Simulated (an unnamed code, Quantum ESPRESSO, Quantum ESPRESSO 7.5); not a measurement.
# Complex bands of CsBr, caesium chloride type, lattice constant set to 4.314 Å

Wanted: the complex band structure of CsBr, caesium chloride type, lattice constant set to 4.314 Å, as for a tunnel barrier.

Main program and level: Quantum ESPRESSO 7.5; plane-wave DFT, LDA, GBRV ultrasoft pseudopotentials (cross-check by the unnamed code with PAW datasets).

The structure was built from a prototype and need not be the compound's stable phase.

## 1. Starting point

It takes space group Pm-3m (No. 221, cubic). Conventional cell: a = 4.314 Å, b = 4.314 Å, c = 4.314 Å, α = 90.00°, β = 90.00°, γ = 90.00°. Cs has 8 Br at 3.74 Å nearest. Nearest to Br lie 8 Cs at 3.74 Å. Farther neighbours and most contacts between anions are not listed.

## 2. Self-consistent run

pwcond needs a cell whose third axis lies along the current and stands perpendicular to the other two.

Contents of scf.in:

```
&control
  prefix = 'scf'
  outdir = './out'
  pseudo_dir = './pseudo'
  calculation = 'scf'
  tprnfor = .true.
/
&system
  ibrav = 0
  nat = 2
  ntyp = 2
  ecutwfc = 40
  ecutrho = 200
  occupations = 'fixed'
  nbnd = 12
/
&electrons
  conv_thr = 1e-09
  mixing_beta = 0.6
  electron_maxstep = 120
/
ATOMIC_SPECIES
  Cs  132.9055  cs_lda_v1.uspp.F.UPF
  Br  79.9040  br_lda_v1.4.uspp.F.UPF
CELL_PARAMETERS angstrom
  4.31400000000000 0.00000000000000 0.00000000000000
  0.00000000000000 4.31400000000000 0.00000000000000
  0.00000000000000 0.00000000000000 4.31400000000000
ATOMIC_POSITIONS crystal
  Cs  0.000000000000 0.000000000000 0.000000000000
  Br  0.500000000000 0.500000000000 0.500000000000
K_POINTS automatic
  6 6 6 0 0 0
```

Launch:

```
$ OMP_NUM_THREADS=1 mpirun -n 2 pw.x -nk 2 -in scf.in > scf.out
```

Log:

```text
Program PWSCF v.7.5 starts
[citation notice left out]

     Parallel version (MPI & OpenMP), running on       2 processor cores
     Number of MPI processes:                 2
     Threads/MPI process:                     1

     MPI processes distributed on     1 nodes
[...]
Current dimensions of program PWSCF are:
     Max number of different atomic species (ntypx) = 10
     Max number of k-points (npk) =  40000
     Max angular momentum in pseudopotentials (lmaxx) =  4
     Message from routine setup:
     using ibrav=0 with symmetry is DISCOURAGED, use correct ibrav instead

     K-points division:     npool     =       2
     Subspace diagonalization in iterative solution of the eigenvalue problem:
     a serial algorithm will be used

     G-vector sticks info
     --------------------
     sticks:   dense  smooth     PW     G-vecs:    dense   smooth      PW
     Sum        1049     853    261                25725    18613    3119

     Using Slab Decomposition

     bravais-lattice index     =            0
     lattice parameter (alat)  =       8.1523  a.u.
     unit-cell volume          =     541.7975 (a.u.)^3
     number of atoms/cell      =            2
     number of atomic types    =            2
     number of electrons       =        16.00
     number of Kohn-Sham states=           12
     kinetic-energy cutoff     =      40.0000  Ry
     charge density cutoff     =     200.0000  Ry
     scf convergence threshold =      1.0E-09
     mixing beta               =       0.6000
     number of iterations used =            8  plain     mixing
     Exchange-correlation=  SLA  PZ   NOGX NOGC
                           (   1   1   0   0   0   0   0)

     celldm(1)=   8.152279  celldm(2)=   0.000000  celldm(3)=   0.000000
     celldm(4)=   0.000000  celldm(5)=   0.000000  celldm(6)=   0.000000

     crystal axes: (cart. coord. in units of alat)
               a(1) = (   1.000000   0.000000   0.000000 )
               a(2) = (   0.000000   1.000000   0.000000 )
               a(3) = (   0.000000   0.000000   1.000000 )

     reciprocal axes: (cart. coord. in units 2 pi/alat)
               b(1) = (  1.000000  0.000000  0.000000 )
               b(2) = (  0.000000  1.000000  0.000000 )
               b(3) = (  0.000000  0.000000  1.000000 )

     PseudoPot. # 1 for Cs read from file:
     ./pseudo/cs_lda_v1.uspp.F.UPF
     Pseudo is Ultrasoft + core correction, Zval =  9.0
     Generated by new atomic code, or converted to UPF format
     Using radial grid of  905 points,  6 beta functions with:
                l(1) =   0
                l(2) =   0
                l(3) =   1
                l(4) =   1
                l(5) =   2
                l(6) =   2
     Q(r) pseudized with  6 coefficients,  rinner =    1.500   1.500   1.500
                                                       1.500   1.500

     PseudoPot. # 2 for Br read from file:
     ./pseudo/br_lda_v1.4.uspp.F.UPF
     Pseudo is Ultrasoft + core correction, Zval =  7.0
     Generated by new atomic code, or converted to UPF format
     Using radial grid of  879 points,  6 beta functions with:
                l(1) =   0
                l(2) =   0
                l(3) =   1
                l(4) =   1
                l(5) =   2
                l(6) =   2
     Q(r) pseudized with  8 coefficients,  rinner =    1.100   1.100   1.100
                                                       1.100   1.100

     atomic species   valence    mass     pseudopotential
     Cs                9.00   132.90550     Cs( 1.00)
     Br                7.00    79.90400     Br( 1.00)

     48 Sym. Ops., with inversion, found

   Cartesian axes

     site n.     atom                  positions (alat units)
         1        Cs     tau(   1) = (   0.0000000   0.0000000   0.0000000  )
         2        Br     tau(   2) = (   0.5000000   0.5000000   0.5000000  )

     number of k points=    20
                       cart. coord. in units 2pi/alat
        k(    1) = (   0.0000000   0.0000000   0.0000000), wk =   0.0092593
        k(    2) = (   0.0000000   0.0000000   0.1666667), wk =   0.0555556
        k(    3) = (   0.0000000   0.0000000   0.3333333), wk =   0.0555556
        k(    4) = (   0.0000000   0.0000000  -0.5000000), wk =   0.0277778
        k(    5) = (   0.0000000   0.1666667   0.1666667), wk =   0.1111111
        k(    6) = (   0.0000000   0.1666667   0.3333333), wk =   0.2222222
        k(    7) = (   0.0000000   0.1666667  -0.5000000), wk =   0.1111111
        k(    8) = (   0.0000000   0.3333333   0.3333333), wk =   0.1111111
        k(    9) = (   0.0000000   0.3333333  -0.5000000), wk =   0.1111111
        k(   10) = (   0.0000000  -0.5000000  -0.5000000), wk =   0.0277778
[...]
k(   20) = (  -0.5000000  -0.5000000  -0.5000000), wk =   0.0092593

     Dense  grid:    25725 G-vectors     FFT dimensions: (  40,  40,  40)

     Smooth grid:    18613 G-vectors     FFT dimensions: (  36,  36,  36)

     Estimated max dynamical RAM per process >      60.93 MB

     Estimated total dynamical RAM >     115.58 MB

     Initial potential from superposition of free atoms

     starting charge      15.9681, renormalised to      16.0000
     Starting wfcs are   17 randomized atomic wfcs

     total cpu time spent up to now is        1.4 secs

     per-process dynamical memory:    27.2 Mb

     Self-consistent Calculation

     iteration #  1     ecut=    40.00 Ry     beta= 0.60
     Davidson diagonalization with overlap
     ethr =  1.00E-02,  avg # of iterations =  3.4

     Threshold (ethr) on eigenvalues was too large:
     Diagonalizing with lowered threshold

     Davidson diagonalization with overlap
     ethr =  3.05E-04,  avg # of iterations =  2.8

     total cpu time spent up to now is        2.3 secs

     total energy              =    -109.83924544 Ry
     estimated scf accuracy    <       0.04700893 Ry

     iteration #  2     ecut=    40.00 Ry     beta= 0.60
[...]
total energy              =    -109.85262934 Ry
     estimated scf accuracy    <       0.00685328 Ry

     iteration #  3     ecut=    40.00 Ry     beta= 0.60
[...]
total energy              =    -109.85382013 Ry
     estimated scf accuracy    <       0.00032050 Ry

     iteration #  4     ecut=    40.00 Ry     beta= 0.60
[...]
total energy              =    -109.85383818 Ry
     estimated scf accuracy    <       0.00000536 Ry

     iteration #  5     ecut=    40.00 Ry     beta= 0.60
[...]
total energy              =    -109.85384104 Ry
     estimated scf accuracy    <       0.00000018 Ry

     iteration #  6     ecut=    40.00 Ry     beta= 0.60
[...]
total energy              =    -109.85384126 Ry
     estimated scf accuracy    <       0.00000003 Ry

     iteration #  7     ecut=    40.00 Ry     beta= 0.60
[...]
End of self-consistent calculation

          k = 0.0000 0.0000 0.0000 (  2325 PWs)   bands (ev):

   -17.1537  -9.7602  -3.6851  -3.6851  -3.6851   2.6434   2.6434   2.6434
     6.7063   7.3626   7.3626  11.6667

          k = 0.0000 0.0000 0.1667 (  2305 PWs)   bands (ev):

   -17.1412  -9.7626  -3.7938  -3.6595  -3.6595   2.2174   2.5949   2.5949
     7.3734   7.5370   7.9584  11.4820

          k = 0.0000 0.0000 0.3333 (  2316 PWs)   bands (ev):

   -17.1157  -9.7690  -3.9909  -3.6069  -3.6069   1.5653   2.4944   2.4944
     8.0028   8.7342   9.2906  11.3341

          k = 0.0000 0.0000-0.5000 (  2360 PWs)   bands (ev):

   -17.1029  -9.7731  -4.0806  -3.5800  -3.5800   1.2950   2.4423   2.4423
     8.3697   9.6215  10.0073  11.3698

          k = 0.0000 0.1667 0.1667 (  2309 PWs)   bands (ev):

   -17.1290  -9.7578  -3.8428  -3.7310  -3.6360   2.0768   2.4496   2.5711
     7.7866   7.8908   8.3302  11.1417

          k = 0.0000 0.1667 0.3333 (  2304 PWs)   bands (ev):

   -17.1045  -9.7493  -4.0319  -3.7644  -3.5882   1.6820   2.3590   2.5188
     8.2427   8.6469   9.5003  10.9452

[...]
highest occupied, lowest unoccupied level (ev):     2.6452    6.7063

!    total energy              =    -109.85384127 Ry
     estimated scf accuracy    <          2.7E-10 Ry

     The total energy is the sum of the following terms:
     one-electron contribution =      -5.17623111 Ry
     hartree contribution      =       9.01372670 Ry
     xc contribution           =     -56.05191684 Ry
     ewald contribution        =     -57.63942003 Ry

     convergence has been achieved in   7 iterations

     Forces acting on atoms (cartesian axes, Ry/au):

     atom    1 type  1   force =     0.00000000    0.00000000    0.00000000
     atom    2 type  2   force =     0.00000000    0.00000000    0.00000000

     Total force =     0.000000     Total SCF correction =     0.000000

[...]
=------------------------------------------------------------------------------=
   JOB DONE.
=------------------------------------------------------------------------------=
```

Wall time 6.1 s (2 MPI ranks of Intel Xeon Platinum 8488C (Sapphire Rapids), shared host); peak memory 0.15 GiB.

This step gave:

* free energy: -1494.6377 eV
* valence top, on the run's zero: 2.645 eV
* conduction bottom, on the run's zero: 6.706 eV
* gap by band count: 4.061 eV

The program's own clock; routines nest. Time by routine:

| routine | wall time (s) | calls |
| --- | --- | --- |
| PWSCF | 5.42 | 1 |
| electrons | 3.85 | 1 |
| c_bands | 2.03 | 8 |
| cegterg | 1.67 | 80 |
| h_psi | 1.62 | 336 |
| vloc_psi | 1.43 | 336 |
| fftw | 1.42 | 6238 |
| init_run | 1.27 | 1 |
| sum_band | 1.18 | 8 |
| newd | 0.66 | 8 |
| hinit0 | 0.49 | 1 |
| wfcinit | 0.36 | 1 |
| potinit | 0.33 | 1 |
| fft | 0.33 | 51 |

The run needed 7 iterations to bring the estimated error under 1e-09 Ry.

[end of part 1 of 3]

[Logs are printed without paths, hosts, clocks, repeated set-up lines and the standing remarks that a program may print on its own settings, such as how far it seeks lower states.]

[Hosts, paths, dates, database ids (printed as entryN), source tags and the programs' standing remarks are cut or masked in the printed files.]

[Maps of the electrostatic potential energy from the unnamed code leave out the sawtooth potential of an applied field or a dipole correction, so their vacuum need not be flat; planar profiles and work functions include it.]
